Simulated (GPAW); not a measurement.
Computed results, one entry a study.

### The basis that the transmission of a Sb chain with a Mg atom bridging one bond needs

The cell holds 9 atoms: 8 Sb and 1 Mg. Cell: a = 9.000 Å, b = 9.000 Å, c = 22.200 Å, α = 90.0°, β = 90.0°, γ = 90.0°. Regions: left lead, 4 atoms (4 Sb); channel, 1 atom (1 Mg); right lead, 4 atoms (4 Sb). Vacuum lies along a and b. The structure is stacked along c, and the current runs across the ab planes.

```xyz
9
Lattice="9.0000 0.0000 0.0000 0.0000 9.0000 0.0000 0.0000 0.0000 22.2000" Properties=species:S:1:pos:R:3
Sb    4.5000    4.5000    1.3750
Sb    4.5000    4.5000    4.1250
Sb    4.5000    4.5000    6.8750
Sb    4.5000    4.5000    9.6250
Mg    6.8899    4.5000   11.1000
Sb    4.5000    4.5000   12.5750
Sb    4.5000    4.5000   15.3250
Sb    4.5000    4.5000   18.0750
Sb    4.5000    4.5000   20.8250
```

* method: GPAW LCAO, PAW setups; Landauer transmission from Green's functions with principal layers (ASE), zero bias (and 1 further level or step)
* program: GPAW 26.7.0
* settings of one run: DZP basis, PBE, grid spacing 0.2 Å, smearing width 0.1 eV, energies (-2, 2, 0.05) eV, broadening 0.0001 eV, 1×1×4 SCF mesh, 20 k-points along the leads, period 5.5 Å, temperature 300 K, bias (0.1, 0.2, 0.5, 1, 1.5, 2) V
* cost: 6 runs, 3.1 min in all on 1 thread of Intel Xeon Platinum 8488C (Sapphire Rapids), shared host (the runs of this entry)
* notes: The geometry was built from estimated bond lengths and not relaxed, so the numbers describe this model structure. Spin-orbit coupling is left out, which matters for the heavy atoms here. The currents use the zero-bias T(E) throughout, which holds only while the bias is small against the distance to the nearest feature.
* conductance: 2.92 G₀
* transmission at the Fermi level, mean of the spins: 2.92
* thermopower: about 0 (under 1.5 μV/K)

In the dzp basis the junction conducts 2.92 G₀ at 300 K, with T = 2.92 a spin at the Fermi level; the sz basis reaches that conductance within 10 %. At the Fermi level the three most open eigenchannels pass 0.99, 0.98 and 0.95.

[Logs are printed without paths, hosts, clocks, repeated set-up lines and the standing remarks that a program may print on its own settings, such as how far it seeks lower states.]

[Hosts, paths, dates, database ids (printed as entryN), source tags and the programs' standing remarks are cut or masked in the printed files.]
